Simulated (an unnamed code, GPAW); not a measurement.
# Optical response of MnAuF3 (model structure), part 2 of 3

Aim: the dielectric function of MnAuF3 (model structure), and the optical constants that follow from it. The cell was made here by substitution or stacking, whether or not such a phase is known. It was built so: All Ag replaced by Au and Zn replaced by Mn in the Pm-3m structure of ZnAgF3. The cell is first relaxed with the unnamed code.

GPAW 26.7.0; DFT, revPBE, plane-wave PAW (GPAW data sets), scalar-relativistic, RPA, optical limit.

So far: Set-up; Relaxation.

## 3. Ground state

The self-consistent density comes first; it also tells whether there is a gap, which decides the occupations and the need for a Drude term.

This step: DFT, revPBE, plane-wave PAW (GPAW data sets), scalar-relativistic, ground state (GPAW 26.7.0).

gs.py

```python
from ase import Atoms
from ase.dft.bandgap import bandgap
from gpaw import GPAW, PW, FermiDirac

atoms = Atoms(['Au', 'Mn', 'F', 'F', 'F'],
              cell=[[4.195218185400, 0.000000000000, 0.000000000000],
                    [0.000000000000, 4.195218185400, 0.000000000000],
                    [0.000000000000, 0.000000000000, 4.195218185400]],
              scaled_positions=[[1.000000000000, 1.000000000000, 0.000000000000],
                                [0.500000000000, 0.500000000000, 0.500000000000],
                                [0.500000000000, 0.000000000000, 0.500000000000],
                                [1.000000000000, 0.500000000000, 0.500000000000],
                                [0.500000000000, 0.500000000000, 0.000000000000]],
              pbc=[True, True, True])
atoms.set_initial_magnetic_moments([0.0, 4.0, 0.0, 0.0, 0.0])
atoms.calc = GPAW(mode=PW(400), xc='revPBE', kpts={'size': (5, 5, 5), 'gamma': True},
                  occupations=FermiDirac(0.05), maxiter=150, txt='gs.txt')
print('energy (eV)', atoms.get_potential_energy())
print('Fermi level (eV)', atoms.calc.get_fermi_level())
print('valence electrons', atoms.calc.get_number_of_electrons())
print('gap (eV)', bandgap(atoms.calc, output=None)[0])
print('direct gap (eV)', bandgap(atoms.calc, direct=True, output=None)[0])
print('moments', atoms.get_magnetic_moments().round(3).tolist())
atoms.calc.write('gs.gpw')
```

Command:

```
> OMP_NUM_THREADS=1 python gs.py
```

Numbers of over 12 decimals in the logs are rounded to 6 here.

Log:

```text
__  _  _
 | _ |_)|_||  |
 |__||  | ||/\| - 26.7.0

Versions:
  Python: 3.12.14
  ASE:    3.29.0
  Numpy:  2.5.5
  Scipy:  1.18.1
  Libxc:  7.0.0

Input parameters:
  mode=PW(ecut=400.0),
  kpts=MonkhorstPack(size=(5, 5, 5), gamma=True),
  maxiter=150,
  occupations=Occupations(name='fermi-dirac', width=0.05, fixmagmom=False),
  xc=XC(name='revPBE')

Diagonalizing LCAO Hamiltonian
Converting LCAO to pw mode
    .---------.
   /|         |
  / |         |
 *  |         |
 |F |  Mn     |
 |  .---------.
 | /  F      /
 |/    F    /
 Au--------*

Atoms  # Å, Bohr magnetons
|   | symbol |        x |        y |        z |    initial magnetic moments |
| 0 |     Au | 4.195218 | 4.195218 | 0.000000 | ( 0.0000,  0.0000,  0.0000) |
| 1 |     Mn | 2.097609 | 2.097609 | 2.097609 | ( 0.0000,  0.0000,  4.0000) |
| 2 |      F | 2.097609 | 0.000000 | 2.097609 | ( 0.0000,  0.0000,  0.0000) |
| 3 |      F | 4.195218 | 2.097609 | 2.097609 | ( 0.0000,  0.0000,  0.0000) |
| 4 |      F | 2.097609 | 2.097609 | 0.000000 | ( 0.0000,  0.0000,  0.0000) |

Unit cell  # Å
| periodic |        x |        y |        z |  lengths |    angles |
|      yes | 4.195218 | 0.000000 | 0.000000 | 4.195218 | 90.000000 |
|      yes | 0.000000 | 4.195218 | 0.000000 | 4.195218 | 90.000000 |
|      yes | 0.000000 | 0.000000 | 4.195218 | 4.195218 | 90.000000 |

Number of symmetries: 48
Symmetry operations  # r_c * U_cc + t_c -> r_c
|    | kind |            matrix            |
|  0 |  E   |  1, 0, 0,  0, 1, 0,  0, 0, 1 |
|  1 |  σ   |  1, 0, 0,  0, 1, 0,  0, 0,-1 |
|  2 |  σ   |  1, 0, 0,  0, 0, 1,  0, 1, 0 |
|  3 |  C4  |  1, 0, 0,  0, 0, 1,  0,-1, 0 |
|  4 |  C4  |  1, 0, 0,  0, 0,-1,  0, 1, 0 |
|  5 |  σ   |  1, 0, 0,  0, 0,-1,  0,-1, 0 |
|  6 |  σ   |  1, 0, 0,  0,-1, 0,  0, 0, 1 |
|  7 |  C2  |  1, 0, 0,  0,-1, 0,  0, 0,-1 |
|  8 |  σ   |  0, 1, 0,  1, 0, 0,  0, 0, 1 |
|  9 |  C2  |  0, 1, 0,  1, 0, 0,  0, 0,-1 |
| 10 |  C3  |  0, 1, 0,  0, 0, 1,  1, 0, 0 |
| 11 |  S6  |  0, 1, 0,  0, 0, 1, -1, 0, 0 |
| 12 |  S6  |  0, 1, 0,  0, 0,-1,  1, 0, 0 |
| 13 |  C3  |  0, 1, 0,  0, 0,-1, -1, 0, 0 |
| 14 |  C4  |  0, 1, 0, -1, 0, 0,  0, 0, 1 |
| 15 |  S4  |  0, 1, 0, -1, 0, 0,  0, 0,-1 |
| 16 |  C3  |  0, 0, 1,  1, 0, 0,  0, 1, 0 |
| 17 |  S6  |  0, 0, 1,  1, 0, 0,  0,-1, 0 |
| 18 |  σ   |  0, 0, 1,  0, 1, 0,  1, 0, 0 |
| 19 |  C4  |  0, 0, 1,  0, 1, 0, -1, 0, 0 |
| 20 |  C2  |  0, 0, 1,  0,-1, 0,  1, 0, 0 |
| 21 |  S4  |  0, 0, 1,  0,-1, 0, -1, 0, 0 |
| 22 |  S6  |  0, 0, 1, -1, 0, 0,  0, 1, 0 |
| 23 |  C3  |  0, 0, 1, -1, 0, 0,  0,-1, 0 |
| 24 |  S6  |  0, 0,-1,  1, 0, 0,  0, 1, 0 |
| 25 |  C3  |  0, 0,-1,  1, 0, 0,  0,-1, 0 |
| 26 |  C4  |  0, 0,-1,  0, 1, 0,  1, 0, 0 |
| 27 |  σ   |  0, 0,-1,  0, 1, 0, -1, 0, 0 |
| 28 |  S4  |  0, 0,-1,  0,-1, 0,  1, 0, 0 |
| 29 |  C2  |  0, 0,-1,  0,-1, 0, -1, 0, 0 |
| 30 |  C3  |  0, 0,-1, -1, 0, 0,  0, 1, 0 |
| 31 |  S6  |  0, 0,-1, -1, 0, 0,  0,-1, 0 |
| 32 |  C4  |  0,-1, 0,  1, 0, 0,  0, 0, 1 |
| 33 |  S4  |  0,-1, 0,  1, 0, 0,  0, 0,-1 |
| 34 |  S6  |  0,-1, 0,  0, 0, 1,  1, 0, 0 |
| 35 |  C3  |  0,-1, 0,  0, 0, 1, -1, 0, 0 |
| 36 |  C3  |  0,-1, 0,  0, 0,-1,  1, 0, 0 |
| 37 |  S6  |  0,-1, 0,  0, 0,-1, -1, 0, 0 |
| 38 |  σ   |  0,-1, 0, -1, 0, 0,  0, 0, 1 |
| 39 |  C2  |  0,-1, 0, -1, 0, 0,  0, 0,-1 |
| 40 |  σ   | -1, 0, 0,  0, 1, 0,  0, 0, 1 |
| 41 |  C2  | -1, 0, 0,  0, 1, 0,  0, 0,-1 |
| 42 |  C2  | -1, 0, 0,  0, 0, 1,  0, 1, 0 |
| 43 |  S4  | -1, 0, 0,  0, 0, 1,  0,-1, 0 |
| 44 |  S4  | -1, 0, 0,  0, 0,-1,  0, 1, 0 |
| 45 |  C2  | -1, 0, 0,  0, 0,-1,  0,-1, 0 |
| 46 |  C2  | -1, 0, 0,  0,-1, 0,  0, 0, 1 |
| 47 |  i   | -1, 0, 0,  0,-1, 0,  0, 0,-1 |

BZ-sampling:
  Number of BZ points: 125
  Number of IBZ points: 10

  Monkhorst-Pack size: [5, 5, 5]
  Monkhorst-Pack shift: [0, 0, 0]

K-points  # in reciprocal-cell coordinates
|   |                                coordinates |     weight |
| 0 | (  0.00000000,   0.00000000,   0.00000000) | 0.00800000 |
| 1 | (  0.20000000,   0.00000000,   0.00000000) | 0.04800000 |
| 2 | (  0.20000000,   0.20000000,   0.00000000) | 0.09600000 |
| 3 | (  0.20000000,   0.20000000,   0.20000000) | 0.06400000 |
| 4 | (  0.40000000,   0.00000000,   0.00000000) | 0.04800000 |
| 5 | (  0.40000000,   0.20000000,   0.00000000) | 0.19200000 |
| 6 | (  0.40000000,   0.20000000,   0.20000000) | 0.19200000 |
| 7 | (  0.40000000,   0.40000000,   0.00000000) | 0.09600000 |
| 8 | (  0.40000000,   0.40000000,   0.20000000) | 0.19200000 |
| 9 | (  0.40000000,   0.40000000,   0.40000000) | 0.06400000 |

Plane wave coefficients: 1357
Cutoff: 400.0 eV

Spin-components: 2 (collinear spins)
Bands:           34
Projectors:      27
Spin-degeneracy: 1
Datatype:        complex128

Parallelization:
  kpt:    1
  domain: 1
  band:   1

Density:
  Valence electrons: 47.0
  Components: 2
  Grid points: [20 20 20]
  Charge: 0.0  # |e|

Potential:
  Grid points: [20 20 20]

species:
  Au:
    name:    Gold
    id:
    Z:       79.0
    valence: 11
    core:    68
    charge:  0.0  # [|e|]
    compensation charges:
      type: gauss
      rc: 0.42  # [Å]
      lmax: 2
    cutoffs:
      filter: 2.33  # [Å]
      core: 2.81  # [Å]
    projectors
    | kind |    occ | energy [eV] | rcut [Å] |
    |   6s |  1.000 |      -5.619 |    1.323 |
    |   6p |  0.000 |      -0.750 |    1.323 |
    |   5d | 10.000 |      -6.822 |    1.323 |
    |    s |        |      21.593 |    1.323 |
    |    p |        |      26.461 |    1.323 |
    |    d |        |      20.390 |    1.323 |

    Using partial waves for Au as LCAO basis

  Mn:
    name:    Manganese
    id:
    Z:       25.0
    valence: 15
    core:    10
    charge:  0.0  # [|e|]
    compensation charges:
      type: gauss
      rc: 0.38  # [Å]
      lmax: 2
    cutoffs:
      filter: 2.14  # [Å]
      core: 0.86  # [Å]
    projectors
    | kind |    occ | energy [eV] | rcut [Å] |
    |   3s |  2.000 |     -85.913 |    1.275 |
    |   4s |  2.000 |      -5.050 |    1.275 |
    |   3p |  6.000 |     -54.598 |    1.281 |
    |   4p |  0.000 |      -1.347 |    1.281 |
    |   3d |  5.000 |      -6.716 |    1.138 |
    |    d |        |      20.495 |    1.138 |

    Using partial waves for Mn as LCAO basis

  F:
    name:    Fluorine
    id:
    Z:       9.0
    valence: 7
    core:    2
    charge:  0.0  # [|e|]
    compensation charges:
      type: gauss
      rc: 0.20  # [Å]
      lmax: 2
    cutoffs:
      filter: 1.14  # [Å]
      core: 0.74  # [Å]
    projectors
    | kind |    occ | energy [eV] | rcut [Å] |
    |   2s |  2.000 |     -29.933 |    0.635 |
    |   2p |  5.000 |     -11.043 |    0.635 |
    |    s |        |      -2.721 |    0.635 |
    |    p |        |      16.168 |    0.635 |
    |    d |        |       0.000 |    0.635 |

    Using partial waves for F as LCAO basis

Reference energy: -556274.062473  # eV

eigensolver:
  PPCG
  Converge bands: occupied
  niter=2

density mixing:
  MSR1-Mixer
  Pratt-step length: 0.05
  Maximum mixing coefficient: 0.75
  Old densities: 10
  SVD Regularization: 0.005
  Good broyden scale: 1.0
  Trust region scale: 1.0
  Backstep threshold: 4.0
  History deletion threshold: 6.0
  Fourier metric: weight=20.0, sigma=0.015

occupation numbers:
  Fermi-Dirac:
    width: 0.0500  # eV

poisson solver:
  ecut: 3200.0  # eV

xc functional:
  name: revPBE with 2 nearest neighbor stencil

convergence criteria:
- Maximum [total energy] change in last 3 cyles: 0.0005 eV / valence electron
- Maximum integral of absolute [dens]ity change: 0.0001 electrons / valence electron
- Maximum integral of absolute [eigenst]ate change: 4e-08 eV^2 / valence electron
maximum number of iterations: 150

SCF iterations
|iter     |      energy | eigst |  dens |  magmom |
|iter:   1||  -22.052248 | -0.28 |       |  +4.0012|
|iter:   2||  -21.598419 | -2.13 | -1.04 |  +4.0461|
|iter:   3||  -20.657675 | -1.26 | -1.09 |  +4.4271|
|iter:   4||  -20.698461 | -3.03 | -1.53 |  +4.5631|
|iter:   5||  -20.724441 | -2.71 | -1.91 |  +4.6294|
|iter:   6||  -20.712423 | -3.51 | -2.07 |  +4.6703|
|iter:   7||  -20.712286c| -4.53 | -2.62 |  +4.6773|
|iter:   8||  -20.712385c| -5.13 | -3.13 |  +4.6803|
|iter:   9||  -20.712388c| -6.69 | -3.97 |  +4.6804|
|iter:  10||  -20.712388c| -8.12c| -4.40c|  +4.6802|

Converged in 10 steps
Energy contributions relative to reference atoms: (reference = -556274.062473)

Energy contributions:
  Kinetic:          19.051238
  Coulomb:         -14.328238
  Zero:              0.600904
  External:          0.000000
  Xc:              -26.029335
  Entropy:          -0.013915
  Spinorbit:         0.000000
  ----------------------------
  Free energy:     -20.719346
  Extrapolated:    -20.712388

dipole moment: (-26.385329, -26.385329, -26.385329)  # |e|*Ang

Total magnetic moment: (0.000000, 0.000000, 4.680213)

Local magnetic moments
|        x |        y |        z |
| 0.000000 | 0.000000 | 0.008671 |  # Au   0
| 0.000000 | 0.000000 | 4.273684 |  # Mn   1
| 0.000000 | 0.000000 | 0.041119 |  # F    2
| 0.000000 | 0.000000 | 0.041119 |  # F    3
| 0.000000 | 0.000000 | 0.041119 |  # F    4

Fermi level: 3.758
Eigenvalues  # (at kpt = [0.000, 0.000, 0.000])
| band index |      eig [eV] | occ [0-1] |      eig [eV] | occ [0-1] |
|          0 |       -78.031 |     1.000 |       -73.127 |     1.000 |
|        ... |               |           |               |           |
|         17 |         0.954 |     1.000 |         1.407 |     1.000 |
|         18 |         0.954 |     1.000 |         1.651 |     1.000 |
|         19 |         1.395 |     1.000 |         1.651 |     1.000 |
|         20 |         1.395 |     1.000 |         1.651 |     1.000 |
|         21 |         1.736 |     1.000 |         2.272 |     1.000 |
|         22 |         1.736 |     1.000 |         5.608 |     0.000 |
|         23 |         1.797 |     1.000 |         5.608 |     0.000 |
|         24 |         1.797 |     1.000 |         5.608 |     0.000 |
|         25 |         1.797 |     1.000 |         6.001 |     0.000 |
|         26 |         2.187 |     1.000 |         6.001 |     0.000 |
|         27 |         9.566 |     0.000 |        11.454 |     0.000 |
|         28 |        12.522 |     0.000 |        12.673 |     0.000 |
|         29 |        12.522 |     0.000 |        12.673 |     0.000 |
|         30 |        12.522 |     0.000 |        12.673 |     0.000 |
|         31 |        15.514 |     0.000 |        15.543 |     0.000 |
|        ... |               |           |               |           |
|         33 |        19.200 |     0.000 |        20.305 |     0.000 |

No gap
No difference between direct/indirect transitions

--- standard output ---
energy (eV) -20.712388
Fermi level (eV) 3.757673
valence electrons 47.0
gap (eV) 0.0
direct gap (eV) 0.0
moments [0.009, 4.274, 0.041, 0.041, 0.041]
```

This step gave:

| Quantity | Value |
| --- | --- |
| energy | -20.71 eV |
| Fermi energy | 3.758 eV |
| electrons | 47 |
| site moments | 0.009, 4.274, 0.041, 0.041, 0.041 μB |

There are states at the Fermi level within the smearing, so the occupations stay smeared and the carriers get a Drude term.

## 4. Bands for the response

At the fixed density, many empty bands are solved on the mesh of the response, since the spectrum sums over them.

This step: DFT, revPBE, plane-wave PAW (GPAW data sets), scalar-relativistic, bands at fixed density (GPAW 26.7.0).

nscf.py

```python
from ase.dft.bandgap import bandgap
from gpaw import GPAW, FermiDirac

calc = GPAW('gs.gpw').fixed_density(kpts={'size': (8, 8, 8), 'gamma': True}, nbands=56, convergence={'bands': 50},
                                    occupations=FermiDirac(0.05), txt='nscf.txt')
print('gap (eV)', bandgap(calc, output=None)[0])
print('direct gap (eV)', bandgap(calc, direct=True, output=None)[0])
print('top band over the Fermi level (eV)', min(calc.get_eigenvalues(kpt=k)[49] for k in range(len(calc.get_ibz_k_points()))) - calc.get_fermi_level())
calc.write('full.gpw', mode='all')
```

Command:

```
> OMP_NUM_THREADS=1 python nscf.py
```

Log:

```text
Diagonalizing LCAO Hamiltonian
Converting LCAO to pw mode
convergence criteria:
- Maximum integral of absolute [eigenst]ate change: 4e-08 eV^2 / valence electron
maximum number of iterations: 150

SCF iterations
|iter     |      energy | eigst |  dens |  magmom |
|iter:   1||             | +2.84 |       |  +4.6802|
|iter:   2||             | +1.63 |       |  +4.6802|
|iter:   3||             | +0.52 |       |  +4.6802|
|iter:   4||             | -0.71 |       |  +4.6802|
|iter:   5||             | -1.60 |       |  +4.6802|
|iter:   6||             | -2.54 |       |  +4.6802|
|iter:   7||             | -3.33 |       |  +4.6802|
|iter:   8||             | -4.20 |       |  +4.6802|
|iter:   9||             | -5.00 |       |  +4.6802|
|iter:  10||             | -5.82 |       |  +4.6802|
|iter:  11||             | -6.58 |       |  +4.6802|
|iter:  12||             | -7.29 |       |  +4.6802|
|iter:  13||             | -7.87c|       |  +4.6802|
SCF steps: 13
  __  _  _
 | _ |_)|_||  |
 |__||  | ||/\| - 26.7.0

Versions:
  Python: 3.12.14
  ASE:    3.29.0
  Numpy:  2.5.5
  Scipy:  1.18.1
  Libxc:  7.0.0

Input parameters:
  mode=PW(ecut=400.0),
  convergence={'bands': 50},
  gpts=array([20, 20, 20]),
  kpts=MonkhorstPack(size=(8, 8, 8), gamma=True),
  maxiter=150,
  nbands=56,
  occupations=Occupations(name='fermi-dirac', width=0.05, fixmagmom=False),
  parallel={},
  xc=XC(name='revPBE')

--- standard output ---
gap (eV) 0.0
direct gap (eV) 0.0
top band over the Fermi level (eV) 23.783840
```

(Continued in part 3 of 3.)

[Machine, clock and banner lines and Python warnings are left out of the logs.]

[Logs are printed without paths, hosts, clocks, repeated set-up lines and the standing remarks that a program may print on its own settings, such as how far it seeks lower states.]

[Hosts, paths, dates, database ids (printed as entryN), source tags and the programs' standing remarks are cut or masked in the printed files.]
